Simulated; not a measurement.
## Ionisation potential and electron affinity of GeH (hydrogen-terminated (111) film, 2 layers)

Wanted: ionisation potential and electron affinity of GeH (hydrogen-terminated (111) film, 2 layers) from density functionals and G0W0.

Calculated with an electronic-structure code; density functionals and G0W0, plane waves, PAW, Coulomb interaction cut off across the vacuum.

Most raw output is cut from this account.

## 1. Set-up

The cell holds 4 atoms: 2 Ge and 2 H. Cell: a = 4.001 Å, b = 4.001 Å, c = 30.900 Å, α = 90.0°, β = 90.0°, γ = 60.0°. It derives from Ge. Vacuum lies along c.

Coordinates:

```cif
data_structure
_symmetry_space_group_name_H-M 'P 1'
_symmetry_Int_Tables_number 1
_cell_length_a 4.0008
_cell_length_b 4.0008
_cell_length_c 30.9000
_cell_angle_alpha 90.000
_cell_angle_beta 90.000
_cell_angle_gamma 60.000
_cell_volume 428.34
loop_
_atom_site_label
_atom_site_type_symbol
_atom_site_fract_x
_atom_site_fract_y
_atom_site_fract_z
_atom_site_occupancy
Ge1 Ge 0.66667 0.66667 0.48807 1
Ge2 Ge 0.00000 0.00000 0.51193 1
H3 H 0.66667 0.66667 0.43802 1
H4 H 0.00000 0.00000 0.56198 1
```

The structure was relaxed with PBEsol (ions only). The runs that relaxed it are not among those shown. The Coulomb interaction is cut off across the vacuum.

## 2. PBEsol, 6×6×1 mesh

Levels along a band path, at the cheap level, show where the edges lie and whether the meshes to come will hold them.

This step: DFT, PBEsol, plane waves, PAW; PAW set soft_1.

File input.yaml:

```yaml
crystal:
  lattice:
    - [4.000810168, 0.0, 0.0]
    - [2.000405084, 3.4648032412, 0.0]
    - [0.0, 0.0, 30.9]
  atoms:
    - { symbol: Ge, position: [0.6666666667, 0.6666666667, 0.4880669943] }
    - { symbol: Ge, position: [0.0, 1.0, 0.5119330057] }
    - { symbol: H, position: [0.6666666667, 0.6666666667, 0.4380182977] }
    - { symbol: H, position: [0.0, 1.0, 0.5619817023] }
  periodic: [true, true, false]
kpoints:
  mp_grid: { grid: [6, 6, 1] }
  band_path:
    path:
      - [0, 0, 0]
      - [0.5, 0, 0]
      - [0.6666666666667, 0.3333333333333, 0]
      - [0, 0, 0]
    npoints: 10
hamiltonian:
  xc: pbesol
  pseudopotentials: { kind: paw, paw: { folder: soft_1 }, xc_functional: pbe }
scf:
  occupations: { method: fermi_dirac, width: 0.02 }
  n_extra_bands: 5
output:
  eigenvalues: true
  forces: true
  stress: true
  write_density: true
  write_potential: true
  elf: true
  volumetric_format: npy
```

On the command line:

```
> dft run input.yaml --threads 3 --pin off --max-ram 92160MiB --backend cuda --events-out ev --progress --plain --runs-dir out --devices 1 --max-vram 13GiB
```

Run time: 12 s. Hardware: 1 × NVIDIA H100 80GB HBM3 (shared by 6 runs) with 3 threads of AMD EPYC 7R13 (Zen 3), shared host; peak memory 1 GiB.

Numbers from this step:

* filled bands: 15
* gap: 1.226 eV
* valence top at: Γ
* conduction bottom at: Γ
* least direct gap: 1.226 eV
* cell height: 30.9 Å
* thickness between outer atoms: 3.830 Å
* ionisation potential (top face): 4.844 eV
* electron affinity (top face): 3.617 eV

The gap is direct, at Γ.

Planar mean of the electrostatic potential energy against height above the sheet's middle:

height above the sheet's middle (Å), planar mean of the electrostatic potential energy (eV) and a bar from the least value:
```
     -4.5        0.0 ##############################
     -4.0        0.0 ##############################
     -3.5        0.0 ##############################
     -3.0       -0.1 ##############################
     -2.5       -0.5 #############################
     -2.0       -2.0 #########################
     -1.5       -2.1 #########################
     -1.0       -5.8 ################
     -0.5       -9.7 ######
      0.0      -12.3 
      0.5       -9.7 ######
      1.0       -5.8 ################
      1.5       -2.1 #########################
      2.0       -2.0 #########################
      2.5       -0.5 #############################
      3.0       -0.1 ##############################
      3.5        0.0 ##############################
      4.0        0.0 ##############################
      4.5        0.0 ##############################
```

## 3. HSE06, 6×6×1 mesh

The screened hybrid is the usual rung above semilocal functionals: a quarter of exact exchange, cut off beyond a few ångström.

This step: DFT, HSE06, plane waves, PAW; PAW set soft_1.

File input.yaml:

```yaml
crystal:
  lattice:
    - [4.000810168, 0.0, 0.0]
    - [2.000405084, 3.4648032412, 0.0]
    - [0.0, 0.0, 30.9]
  atoms:
    - { symbol: Ge, position: [0.6666666667, 0.6666666667, 0.4880669943] }
    - { symbol: Ge, position: [0.0, 1.0, 0.5119330057] }
    - { symbol: H, position: [0.6666666667, 0.6666666667, 0.4380182977] }
    - { symbol: H, position: [0.0, 1.0, 0.5619817023] }
  periodic: [true, true, false]
kpoints:
  mp_grid: { grid: [6, 6, 1] }
  band_path:
    path: [[0.0, 0.0, 0.0], [0.5, 0.0, 0.0], [0.6666666667, 0.3333333333, 0.0]]
    npoints: 1
hamiltonian:
  xc: hse06
  pseudopotentials: { kind: paw, paw: { folder: soft_1 } }
scf:
  occupations: { method: fixed }
  n_extra_bands: 5
output:
  eigenvalues: true
```

It took 34 s on 1 × NVIDIA H100 80GB HBM3 (shared by 6 runs) with 3 threads; peak memory 1.4 GiB; 33 s of CPU time.

Numbers from this step:

| Quantity | Value |
| --- | --- |
| gap | 2.025 eV |
| valence top at | Γ |
| conduction bottom at | Γ |
| least direct gap | 2.025 eV |
| cell height | 30.9 Å |
| thickness between outer atoms | 3.830 Å |
| ionisation potential (top face) | 5.241 eV |
| electron affinity (top face) | 3.216 eV |
| exact-exchange fraction | 0.25 |

The gap stands +0.80 eV against PBEsol.

## 4. G0W0@PBEsol, 270 bands, 6×6×1 mesh

G0W0 replaces the xc potential by the self-energy, built once from these orbitals. Only a window of levels is corrected, while the sums run over the empty bands that the input names. This step takes PAW set soft_1 files.

This step: G0W0 on PBEsol, plane waves, PAW; PAW set soft_1.

input.yaml, as its differences from that of step 3:

```diff
@@ -13,12 +13,12 @@
   mp_grid: { grid: [6, 6, 1] }
-  band_path:
-    path: [[0.0, 0.0, 0.0], [0.5, 0.0, 0.0], [0.6666666667, 0.3333333333, 0.0]]
-    npoints: 1
 hamiltonian:
-  xc: hse06
-  pseudopotentials: { kind: paw, paw: { folder: soft_1 } }
+  xc: pbesol
+  pseudopotentials: { kind: paw, paw: { folder: soft_1 }, xc_functional: pbe }
 scf:
   occupations: { method: fixed }
-  n_extra_bands: 5
-output:
-  eigenvalues: true
+gw:
+  n_empty_bands: 255
+  ecut_chi: 41
+  qp_bands: [v2, c2]
+  qp_kpoints: band_edges
+  screening: { model: contour_deformation }
```

Elapsed: 23 s, on 1 × NVIDIA H100 80GB HBM3 (shared by 6 runs) with 3 threads; peak memory 1.5 GiB; 23 s of CPU time.

Numbers from this step:

```yaml
bands_summed: 270
plane_waves_in_the_screening_matrix: 249
g0w0_gap_on_the_mesh: 2.224 eV
k_of_the_valence_top: 0, 0, 0
k_of_the_conduction_bottom: 0, 0, 0
starting_gap_on_the_mesh: 1.226 eV
least_direct_g0w0_gap_on_the_computed_points: 2.224 eV
```

The gap on the mesh goes from 1.23 eV to 2.22 eV, a correction of +1.00 eV. The program marks an edge row as in doubt. Between the two edge states, bare exchange in place of the xc potential would open the gap by 5.13 eV, and correlation takes back 4.13 eV.

## 5. G0W0@PBEsol, 646 bands, 6×6×1 mesh

Another rung: the empty bands reach about as high as the screening cutoff, so the two stay in balance.

input.yaml, as its differences from that of step 4:

```diff
@@ -18,5 +18,6 @@
   occupations: { method: fixed }
+  convergence: { dr2_threshold: 1.0e-10 }
 gw:
-  n_empty_bands: 255
-  ecut_chi: 41
+  n_empty_bands: 631
+  ecut_chi: 75.0
   qp_bands: [v2, c2]
```

The job ended after 37 s (1 × NVIDIA H100 80GB HBM3 (shared by 6 runs) with 3 threads; peak memory 2.3 GiB; 45 s of CPU time).

Numbers from this step:

```
bands summed                                 : 646
plane waves in the screening matrix          : 613
G0W0 gap on the mesh                         : 2.319 eV
k of the valence top                         : 0, 0, 0
k of the conduction bottom                   : 0, 0, 0
starting gap on the mesh                     : 1.226 eV
least direct G0W0 gap on the computed points : 2.319 eV
```

Against the run with 6×6×1 mesh, 255 empty bands, screening to 41 eV, PAW set soft_1 files, the gap moves by +0.10 eV.

## 6. Edges on one scale

Energies in eV below the vacuum level of the top face. Times are wall times on 1 × NVIDIA H100 80GB HBM3 (shared by 6 runs) with 3 threads of AMD EPYC 7R13 (Zen 3), shared host, good to a factor of about two.

```tsv
level	mesh	ionisation potential	electron affinity	difference	time
PBEsol	6×6×1	4.84	3.62	1.23	12 s
HSE06	6×6×1	5.24	3.22	2.03	34 s
G0W0@PBEsol, 270 bands	6×6×1	5.00	2.78	2.22	23 s
G0W0@PBEsol, 646 bands	6×6×1	5.32	3.00	2.32	37 s
```

## 7. Outcome

```yaml
pbesol: IP 4.84 eV, EA 3.62 eV
hse06: IP 5.24 eV, EA 3.22 eV
g0w0_pbesol_646_bands_short_of_the_band_limit: IP 5.32 eV, EA 3.00 eV
estimated_g0w0_limit: IP 5.54 eV, EA 3.15 eV
known_limits: not at the basis limit; coarse mesh for a sheet; no spin-orbit coupling
```

From 270 to 646 bands the ionisation potential grows by +0.31 eV while the gap changes by +0.10 eV. A line in one over the bands estimates limits of 5.54 eV and 3.15 eV. Against PBEsol, G0W0 at that limit moves the valence edge by −0.70 eV and the conduction edge by +0.47 eV. Absolute G0W0 levels, the valence edge above all, usually converge more slowly with bands than the gap, and all values hold for this one mesh. In a film the band edges may be surface states, so its gap need not approach the bulk's. At these cutoffs the gaps of films stand short of the band limit, often by tenths of an eV, while the trend with thickness is less touched. The mesh in the plane is coarse for a sheet; gap and any exciton binding can still move on denser ones. The many-body steps are scalar-relativistic: spin-orbit coupling is not in them. The program marks a band-edge row as in doubt, so the gap is less sure than its digits.

[Paths, hosts, dates, memory and timing lines, banners, echoed tables and standing remarks are left out of the program output.]

[Logs are printed without paths, hosts, clocks, repeated set-up lines and the standing remarks that a program may print on its own settings, such as how far it seeks lower states.]

[Runs of the session that timed out or met a known fault of the program may be left out.]

[Cells called generated may have been cut or substituted from an entry of the Crystallography Open Database or the Materials Project.]

[Hosts, paths, dates, database ids (printed as entryN), source tags and the programs' standing remarks are cut or masked in the printed files.]
